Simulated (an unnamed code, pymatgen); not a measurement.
# Powder indexing, worked

A single-phase powder gives the lines below with neutrons of λ = 1.594 Å. It contains Pd, Y and Al.

The pattern is calculated, not measured: kinematic powder neutron diffraction, constant wavelength, bound coherent scattering lengths of natural elements, Lorentz factor 1/(sin² θ cos θ), nuclear scattering alone (pymatgen; no thermal factor). Listed are lines of intensity 2 or more between 5° and 60°.

```tsv
2θ (°)	d (Å)	I
9.890	9.2456	5.7
19.855	4.6228	7.0
24.967	3.6871	2.5
25.997	3.5434	16.1
30.462	3.0337	17.9
31.794	2.9098	42.1
34.892	2.6584	100.0
38.033	2.4460	37.6
40.467	2.3045	20.5
41.392	2.2551	68.0
43.195	2.1653	47.5
46.714	2.0103	41.5
46.873	2.0039	17.1
47.809	1.9669	8.4
47.965	1.9608	2.7
50.854	1.8563	2.6
51.230	1.8435	2.4
53.773	1.7624	13.1
54.235	1.7485	8.6
56.447	1.6853	4.9
56.642	1.6800	18.1
58.890	1.6213	35.9
```

Find the lattice, the cell and the symmetry.

A cell with orthorhombic axes accounts for every line: 1/d² = h²/a² + k²/b² + l²/c². Least squares over the listed lines gives 1/a² = 0.053324, 1/b² = 0.002925 and 1/c² = 0.061861 Å⁻².

```
2θ (°)  1/d² obs     hkl  1/d² calc
 9.890   0.01170     020    0.01170
19.855   0.04679     040    0.04679
24.967   0.07356     021    0.07356
25.997   0.07965     130    0.07964
30.462   0.10865     041    0.10865
31.794   0.11811     111    0.11811
34.892   0.14150     131    0.14151
38.033   0.16714     061    0.16715
40.467   0.18830     151    0.18830
41.392   0.19663     170    0.19663
43.195   0.21329     200    0.21329
46.714   0.24745     002    0.24744
46.873   0.24904     081    0.24904
47.809   0.25849     171    0.25849
47.965   0.26008     240    0.26009
50.854   0.29022     190    0.29022
51.230   0.29424     042    0.29424
53.773   0.32195     241    0.32195
54.235   0.32709     132    0.32709
56.447   0.35208     191    0.35208
56.642   0.35432  0 10 1    0.35432
58.890   0.38044     261    0.38044
```

Cell: a = 4.3305 Å, b = 18.4913 Å, c = 4.0206 Å; volume 322.0 Å³. The axes may be named in another order, which changes the symbols below.

All indices obey h+k=2n, so the lattice is C-centred (C). The space group sets no further condition on zones or rows. Absences alone leave C222, Cmm2, C2mm, Cm2m and Cmmm; intensities must choose among them. The listed lines don't settle it: they also obey conditions that the true group lacks (for one, h0l: l=2n), since the lines that break them are weak, overlapped or out of range. Groups such as Cmc2_1, C2cm, Cmcm and C222_1, each with conditions of its own, can't be excluded from this list.

The lines alone don't give the cell's content. In the model, 4 formula units of YAl2Pd fill the cell, 20.1 Å³ a site, density 5.14 g/cm³.

The pattern was computed from this structure, YAl2Pd, Cmmm (no. 65):

| site | atom | x | y | z |
| --- | --- | --- | --- | --- |
| 4i | Pd | 1/2 | 0.4207 | 0 |
| 4j | Y | 1/2 | 0.1442 | 1/2 |
| 2b | Al | 1/2 | 0 | 0 |
| 2d | Al | 0 | 0 | 1/2 |
| 4i | Al | 1/2 | 0.2873 | 0 |

A made-up structure: cell and coordinates come from a PBE relaxation of a made-up starting structure.

Wall times of the underlying runs (YAl2Pd), all on 4 threads of Intel Xeon Platinum 8581C at 2.30GHz (Emerald Rapids), shared host:

| program | run | level | atoms | k-mesh | cutoff | wall time |
| --- | --- | --- | --- | --- | --- | --- |
| pymatgen | neutron powder pattern | – | – | – | – | 0.93 s |
| unnamed code | cell relaxation | PBE | 8 | 7×7×7 | 420 eV | 25 s |

[Logs are printed without paths, hosts, clocks, repeated set-up lines and the standing remarks that a program may print on its own settings, such as how far it seeks lower states.]

[A formula made up here can match a known compound.]
